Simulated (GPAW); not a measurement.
# VGe2N4 monolayer in an electric field

Aim: the dipole that a field along the normal induces in VGe2N4 monolayer.

Calculated with GPAW 26.7.0; GPAW, PAW setups; layer in a repeated cell with vacuum, relaxation of atoms and in-plane cell, in the first sound run; inputs show where later runs differ.

### Step 1. The structure

The cell holds 7 atoms: 4 N, 2 Ge and 1 V. Its edges and angles: a = 3.020 Å, b = 3.020 Å, c = 25.076 Å, α = 90.0°, β = 90.0°, γ = 120.0°. Vacuum lies along c.

### Step 2. Relaxing the atoms

Forces are removed first; all later runs use this geometry.

run.py reads:

```python
import json
import numpy as np
from ase import Atoms
from ase.filters import FrechetCellFilter
from ase.optimize import BFGS
from gpaw import GPAW, PW

slab = Atoms(
    ['N', 'Ge', 'N', 'V', 'N', 'Ge', 'N'],
    positions=[
        [0.00000, 0.00000, 9.00000],
        [-0.00000, 1.74360, 9.58776],
        [-0.00000, 1.74360, 11.42776],
        [0.00000, 0.00000, 12.53788],
        [-0.00000, 1.74360, 13.64799],
        [-0.00000, 1.74360, 15.48799],
        [0.00000, 0.00000, 16.07576]],
    cell=[[3.02, 0.0, 0.0], [-1.51, 2.6154, 0.0], [0.0, 0.0, 25.0758]],
    pbc=[True, True, True],
    magmoms=[0.0, 0.0, 0.0, 1.0, 0.0, 0.0, 0.0])

slab.calc = GPAW(mode=PW(600), xc='PBE', kpts={'size': (12, 12, 1), 'gamma': True},
                 occupations={'name': 'fermi-dirac', 'width': 0.05}, nbands='200%',
                 convergence={'density': 1e-05}, maxiter=200,
                 symmetry={'tolerance': 1e-3}, txt='slab.txt')
result = {}
# The in-plane cell is free; stress needs a cell that repeats along all three vectors
path = []
opt = BFGS(FrechetCellFilter(slab, mask=[1, 1, 0, 0, 0, 1]), maxstep=0.2)
opt.attach(lambda: path.append((slab.get_potential_energy(), slab.positions.tolist(), slab.get_forces().tolist())))
result['relaxed'] = bool(opt.run(fmax=0.02, steps=45))
result['path'] = path
result['cell'] = slab.cell.tolist()
print('in-plane lattice', slab.cell.cellpar().round(4)[[0, 1, 5]])
energy = slab.get_potential_energy()
fermi = slab.calc.get_fermi_level()
v = slab.calc.get_electrostatic_potential().mean((0, 1)) - fermi
n = slab.calc.get_pseudo_density().mean((0, 1))
L = slab.cell[2, 2]
z = np.arange(len(v)) * L / len(v)
low, high = slab.positions[:, 2].min(), slab.positions[:, 2].max()
below, above = np.interp([low - 6.8, high + 6.8], z, v)
slopes = [np.interp(x, z, np.gradient(v, z)) for x in (low - 6.8, high + 6.8)]
eps = np.array([[slab.calc.get_eigenvalues(k, s) for k in range(len(slab.calc.get_ibz_k_points()))]
                for s in range(slab.calc.get_number_of_spins())]) - fermi
top, bottom = eps[eps < 0].max(), eps[eps > 0].min()
dipole = slab.get_dipole_moment()[2]
print(f'energy {energy:.4f} eV, Fermi level {fermi:.4f} eV, dipole {dipole:.5f} e A')
print(f'potential 6.8 A off the faces, from the Fermi level: lower {below:.4f} eV, upper {above:.4f} eV')
print(f'slope of the potential there: lower {slopes[0]:.5f}, upper {slopes[1]:.5f} eV/A')
print(f'nearest levels on the mesh: {top:.4f} and {bottom:.4f} eV')
print('magnetic moment', round(slab.get_magnetic_moment(), 3))
result.update(energy=energy, fermi=fermi, dipole=dipole, below=below, above=above, slopes=slopes, edges=[top, bottom],
              z=z.tolist(), v=v.tolist(), n=n.tolist(), positions=slab.positions.tolist(),
              forces=slab.get_forces(apply_constraint=False).tolist(), moments=slab.get_magnetic_moments().tolist())
json.dump(result, open('result.json', 'w'))
```

Started as:

```bash
$ OMP_NUM_THREADS=1 OPENBLAS_NUM_THREADS=1 python run.py
```

Log:

```text
Step          Energy          fmax
BFGS:    0      -51.801901        0.802044
BFGS:    1      -51.823824        0.762200
BFGS:    2      -51.887114        0.866490
BFGS:    3      -51.906078        0.980621
BFGS:    4      -51.914354        0.659946
BFGS:    5      -51.915614        0.173877
BFGS:    6      -51.913935        0.084410
BFGS:    7      -51.913267        0.052934
BFGS:    8      -51.912658        0.039066
BFGS:    9      -51.911415        0.044975
BFGS:   10      -51.907983        0.043218
BFGS:   11      -51.906911        0.021740
BFGS:   12      -51.906764        0.006060
in-plane lattice [  2.973   2.973 120.   ]
energy -51.9042 eV, Fermi level -0.2190 eV, dipole 0.00068 e A
potential 6.8 A off the faces, from the Fermi level: lower 5.9515 eV, upper 5.9548 eV
slope of the potential there: lower -0.00129, upper -0.00035 eV/A
nearest levels on the mesh: -0.0454 and 0.1469 eV
magnetic moment 0.97
```

The job ended after 25 min (1 thread of Intel Xeon 6975P-C (Granite Rapids), shared host; peak memory 1.1 GiB).

Numbers from this step:

| Quantity | Value |
| --- | --- |
| dipole along the normal | 6.85e-4 e·Å |
| levels nearest the Fermi level on the mesh | -0.04539, 0.1469 eV from the Fermi level |
| site moments | 0.001706, 0.005343, -0.02893, 0.9071, -0.02893, 0.005343, 0.001706 μB |
| sum of the site moments | 0.8634 μB |

The electrostatic potential energy of an electron (without an applied field's), less the Fermi level, planar mean oscillates, so the rows of the table below give means over windows of 1.13 Å about each position, cut where the curve ends. Its maxima inside the range that stand out by 2 % of the span (Å: eV): 10.7: 0.710, 11.8: -6.92, 13.2: -6.92, 14.4: 0.715. Its minima: 9.5: -23.2, 11.4: -12.0, 12.5: -17.7, 13.7: -12.0, 15.6: -23.2.

Table of electrostatic potential energy of an electron (without an applied field's), less the Fermi level, planar mean by z; means over each step:

| z (Å) | electrostatic potential energy of an electron (without an applied field's), less the Fermi level, planar mean (eV) |
| --- | --- |
| 0.56 | 5.95 |
| 1.69 | 5.95 |
| 2.82 | 5.95 |
| 3.95 | 5.95 |
| 5.08 | 5.95 |
| 6.21 | 5.93 |
| 7.34 | 5.53 |
| 8.47 | -6.80 |
| 9.60 | -17.5 |
| 10.73 | -2.30 |
| 11.86 | -10.5 |
| 12.99 | -11.7 |
| 14.12 | -3.84 |
| 15.25 | -14.2 |
| 16.38 | -11.3 |
| 17.52 | 5.09 |
| 18.64 | 5.93 |
| 19.77 | 5.95 |
| 20.90 | 5.95 |
| 22.04 | 5.95 |
| 23.16 | 5.95 |
| 24.29 | 5.95 |

The pseudo valence density, planar mean by z:

z (Å), pseudo valence density, planar mean (e/Å³) and a bar:
```
        6       0.00 
        7       0.00 
        8       0.14 #####
        9       0.87 ##############################
       10       0.31 ###########
       11       0.48 #################
       12       0.72 #########################
       13       0.85 #############################
       14       0.54 ###################
       15       0.29 ##########
       16       0.83 #############################
       17       0.19 ######
       18       0.01 
       19       0.00 
       20       0.00
```

Site moment by atom:

```csv
atom,site moment (μB)
N1,0.002
Ge2,0.005
N3,-0.029
V4,0.907
N5,-0.029
Ge6,0.005
N7,0.002
```

The relaxation lowered the energy of the cell by 0.104 eV (energies extrapolated to zero smearing; the optimiser's log prints free energies). The largest force left on a free atom is 0.0061 eV/Å.

### Step 3. Plane waves, PBE

With the geometry fixed, the planar mean of the potential gives the vacuum level on each side.

This step: GPAW, PAW setups; slab in vacuum (GPAW 26.7.0).

The cell differs from the one that the last finished run ended in (c 25.076 → 25.437 Å).

Changes to run.py since step 2:

```diff
@@ -3,4 +3,2 @@
 from ase import Atoms
-from ase.filters import FrechetCellFilter
-from ase.optimize import BFGS
 from gpaw import GPAW, PW
@@ -11,25 +9,18 @@
         [0.00000, 0.00000, 9.00000],
-        [-0.00000, 1.74360, 9.58776],
-        [-0.00000, 1.74360, 11.42776],
-        [0.00000, 0.00000, 12.53788],
-        [-0.00000, 1.74360, 13.64799],
-        [-0.00000, 1.74360, 15.48799],
-        [0.00000, 0.00000, 16.07576]],
-    cell=[[3.02, 0.0, 0.0], [-1.51, 2.6154, 0.0], [0.0, 0.0, 25.0758]],
-    pbc=[True, True, True],
+        [0.00000, 1.71646, 9.68067],
+        [0.00000, 1.71646, 11.57415],
+        [0.00000, 0.00000, 12.71850],
+        [0.00000, 1.71646, 13.86285],
+        [0.00000, 1.71646, 15.75633],
+        [0.00000, 0.00000, 16.43701]],
+    cell=[[2.97299, -0.0, 0.0], [-1.48649, 2.57469, 0.0], [0.0, 0.0, 25.437]],
+    pbc=[True, True, False],
     magmoms=[0.0, 0.0, 0.0, 1.0, 0.0, 0.0, 0.0])
 
-slab.calc = GPAW(mode=PW(600), xc='PBE', kpts={'size': (12, 12, 1), 'gamma': True},
+slab.calc = GPAW(mode=PW(500), xc='PBE', kpts={'size': (12, 12, 1), 'gamma': True},
                  occupations={'name': 'fermi-dirac', 'width': 0.05}, nbands='200%',
                  convergence={'density': 1e-05}, maxiter=200,
+                 poissonsolver={'dipolelayer': 'xy'},
                  symmetry={'tolerance': 1e-3}, txt='slab.txt')
 result = {}
-# The in-plane cell is free; stress needs a cell that repeats along all three vectors
-path = []
-opt = BFGS(FrechetCellFilter(slab, mask=[1, 1, 0, 0, 0, 1]), maxstep=0.2)
-opt.attach(lambda: path.append((slab.get_potential_energy(), slab.positions.tolist(), slab.get_forces().tolist())))
-result['relaxed'] = bool(opt.run(fmax=0.02, steps=45))
-result['path'] = path
-result['cell'] = slab.cell.tolist()
-print('in-plane lattice', slab.cell.cellpar().round(4)[[0, 1, 5]])
 energy = slab.get_potential_energy()
```

Log:

```text
energy -50.2505 eV, Fermi level -0.2757 eV, dipole 0.00163 e A
potential 6.8 A off the faces, from the Fermi level: lower 5.9303 eV, upper 5.9291 eV
slope of the potential there: lower -0.00112, upper 0.00112 eV/A
nearest levels on the mesh: -0.0443 and 0.1449 eV
magnetic moment 0.97
```

Elapsed: 87 s, on 1 thread; peak memory 0.38 GiB.

This step gave:

```
dipole along the normal                    : 0.001633 e·Å
levels nearest the Fermi level on the mesh : -0.04427, 0.1449 eV from the Fermi level
upper work function                        : 5.929 eV
lower work function                        : 5.930 eV
site moments                               : 0.001657, 0.005364, -0.02856, 0.9060, -0.02856, 0.005364, 0.001657 μB
sum of the site moments                    : 0.8629 μB
```

The electrostatic potential energy of an electron (without an applied field's), less the Fermi level, planar mean oscillates, so the rows of the table below give means over windows of 1.13 Å about each position, cut where the curve ends. Its maxima inside the range that stand out by 2 % of the span (Å: eV): 10.8: 0.663, 12.0: -6.98, 13.5: -6.98, 14.6: 0.663. Its minima: 9.6: -23.2, 11.6: -12.0, 12.7: -17.7, 13.8: -12.0, 15.8: -23.2.

Electrostatic potential energy of an electron (without an applied field's), less the Fermi level, planar mean against z; means over each step:

z (Å), electrostatic potential energy of an electron (without an applied field's), less the Fermi level, planar mean (eV) and a bar from the least value:
```
     0.56        5.9 ##############################
     1.69        5.9 ##############################
     2.82        5.9 ##############################
     3.95        5.9 ##############################
     5.08        5.9 ##############################
     6.21        5.9 ##############################
     7.34        5.7 ##############################
     8.47       -3.0 ###################
     9.60      -19.4 
    10.73       -2.2 ####################
    11.86       -9.3 ############
    12.99      -12.7 ########
    14.12       -5.3 #################
    15.25      -10.8 ##########
    16.38      -15.2 #####
    17.52        4.3 ############################
    18.64        5.9 ##############################
    19.77        5.9 ##############################
    20.90        5.9 ##############################
    22.04        5.9 ##############################
    23.16        5.9 ##############################
    24.29        5.9 ##############################
```

Table of pseudo valence density, planar mean by z:

z (Å), pseudo valence density, planar mean (e/Å³) and a bar:
```
        6       0.00 
        7       0.00 
        8       0.08 ##
        9       0.84 ###################
       10       0.29 #######
       11       0.34 ########
       12       0.66 ###############
       13       1.30 ##############################
       14       0.66 ###############
       15       0.24 ######
       16       0.57 #############
       17       0.33 ########
       18       0.01 
       19       0.00 
       20       0.00
```

Force by atom:

```csv
atom,x (eV/Å),y (eV/Å),z (eV/Å),size
N1,0.0000,0.0000,-0.0204,0.0204
Ge2,0.0000,0.0000,0.0667,0.0667
N3,0.0000,0.0000,-0.0557,0.0557
V4,0.0000,0.0000,0.0000,0.0000
N5,0.0000,0.0000,0.0557,0.0557
Ge6,0.0000,0.0000,-0.0667,0.0667
N7,0.0000,0.0000,0.0204,0.0204
```

The potential is flat to 0.001 eV/Å where it is read, so the vacuum is wide enough.

### Step 4. In a field

A uniform field along the normal polarises the slab; the atoms stay fixed, so this is the electronic response alone.

Changes to run.py since step 3:

```diff
@@ -4,2 +4,3 @@
 from gpaw import GPAW, PW
+from gpaw.external import ConstantElectricField
 
@@ -23,2 +24,3 @@
                  poissonsolver={'dipolelayer': 'xy'},
+                 external=ConstantElectricField(-0.2, [0, 0, 1]),
                  symmetry={'tolerance': 1e-3}, txt='slab.txt')
```

Log:

```text
energy -50.2577 eV, Fermi level -0.2761 eV, dipole -0.07113 e A
potential 6.8 A off the faces, from the Fermi level: lower 5.0899 eV, upper 6.7712 eV
slope of the potential there: lower -0.00112, upper 0.00112 eV/A
nearest levels on the mesh: -0.0440 and 0.1444 eV
magnetic moment 0.97
```

The job ended after 5.1 min (1 thread; peak memory 0.87 GiB).

Numbers from this step:

```yaml
dipole_along_the_normal: -0.07113 e·Å
levels_nearest_the_fermi_level_on_the_mesh: -0.04398, 0.1444 eV from the Fermi level
site_moments: 0.001685, 0.005390, -0.02844, 0.9059, -0.02866, 0.005332, 0.001627 μB
sum_of_the_site_moments: 0.8628 μB
potential_below_the_slab_the_applied_field_s_own_ramp_left_out: 5.090 eV from the Fermi level
potential_above_the_slab_the_applied_field_s_own_ramp_left_out: 6.771 eV from the Fermi level
```

The electrostatic potential energy of an electron (without an applied field's), less the Fermi level, planar mean oscillates, so the rows of the table below give means over windows of 1.13 Å about each position, cut where the curve ends. Its maxima inside the range that stand out by 2 % of the span (Å: eV): 10.8: 0.310, 12.0: -7.12, 13.5: -6.83, 14.6: 1.01. Its minima: 9.6: -23.8, 11.6: -12.3, 12.7: -17.7, 13.8: -11.8, 15.8: -22.7.

Electrostatic potential energy of an electron (without an applied field's), less the Fermi level, planar mean against z; means over each step:

```
z (Å)  electrostatic potential energy of an electron (without an applied field's), less the Fermi level, planar mean (eV)
 0.56                                                                                                                5.23
 1.69                                                                                                                5.09
 2.82                                                                                                                5.09
 3.95                                                                                                                5.09
 5.08                                                                                                                5.09
 6.21                                                                                                                5.08
 7.34                                                                                                                4.86
 8.47                                                                                                               -3.73
 9.60                                                                                                               -20.0
10.73                                                                                                               -2.61
11.86                                                                                                               -9.51
12.99                                                                                                               -12.6
14.12                                                                                                               -5.03
15.25                                                                                                               -10.3
16.38                                                                                                               -14.5
17.52                                                                                                                5.14
18.64                                                                                                                6.72
19.77                                                                                                                6.76
20.90                                                                                                                6.77
22.04                                                                                                                6.77
23.16                                                                                                                6.77
24.29                                                                                                                6.77
```

Force by atom:

| atom | x (eV/Å) | y (eV/Å) | z (eV/Å) | size |
| --- | --- | --- | --- | --- |
| N1 | 0.000 | 0.000 | 0.035 | 0.035 |
| Ge2 | 0.000 | 0.000 | -0.028 | 0.028 |
| N3 | -0.001 | 0.001 | -0.005 | 0.006 |
| V4 | 0.000 | 0.000 | -0.027 | 0.027 |
| N5 | -0.001 | 0.001 | 0.107 | 0.107 |
| Ge6 | 0.000 | 0.000 | -0.161 | 0.161 |
| N7 | 0.000 | 0.000 | 0.078 | 0.078 |

The dipole is now -0.0711 e Å, against 0.0016 in the run without a field.

(Continued in part 2 of 2.)

[Logs are printed without paths, hosts, clocks, repeated set-up lines and the standing remarks that a program may print on its own settings, such as how far it seeks lower states.]

[Hosts, paths, dates, database ids (printed as entryN), source tags and the programs' standing remarks are cut or masked in the printed files.]
